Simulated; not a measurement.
# Calculated records

Some values are withheld and marked by numbers in brackets.

### Vibrations at Si_Zn in ZnO (P6_3mc)

The cell holds 72 atoms: 35 Zn, 36 O and 1 Si. Its edges and angles: a = 9.840 Å, b = 9.840 Å, c = 10.588 Å, α = 90.0°, β = 90.0°, γ = 120.0°. It derives from ZnO (space group P6_3mc). Nearest the centre at fractional (0.444, 0.556, 0.001): Si34 at 0.00 Å, O48 at 1.68 Å, O16 at 1.68 Å, O40 at 1.68 Å, O35 at 1.68 Å, Zn41 at 3.28 Å, Zn9 at 3.28 Å, Zn33 at 3.28 Å. The cell carries charge +2.

| Item | Value |
| --- | --- |
| method | plane-wave PAW DFT, PBE; finite-displacement force constants among the atoms nearest to a defect, the others at rest; PAW set soft_1 |
| program | unnamed code |
| settings | cutoff 420 eV, 1×1×1 k-mesh, smearing width 0.01 eV, host energy dense -1943.43 eV/atom, host miss at planned k 0.0303504 eV/atom, planned k 1x1x1 Gamma-centred, sites displaced 5, PAW set soft 1, cell from the host's, relaxed in a run of its own |
| cost | 1 run, 9.8 min in all on 4 threads of Arm Neoverse N1, shared host (the runs of this entry) |
| notes | The cell carries charge +2 in a uniform background. One k-point samples the zone, so gaps and level spacings can miss the band edges. The program’s warnings: structure snapped to symmetry. Limits: harmonic modes at zero temperature, the far atoms held, one cell of 72 atoms sampled at the zone centre, and PBE’s own bond lengths, which move frequencies by a few per cent. |
| atoms displaced | 5 |
| highest modes | 776, 773 (2 modes), 728, 469 (2 modes) cm⁻¹ |
| highest mode lies on | [1] |

**Question.** What are the withheld values?

[1] highest mode lies on (Zn35SiO36 (Si_Zn)): Si34 and 4 O, share 1.00. The highest mode among the displaced atoms lies at 776 cm⁻¹, with a share of 1.00 on Si34 and 4 O.

[Hosts, paths, dates, database ids (printed as entryN), source tags and the programs' standing remarks are cut or masked in the printed files.]
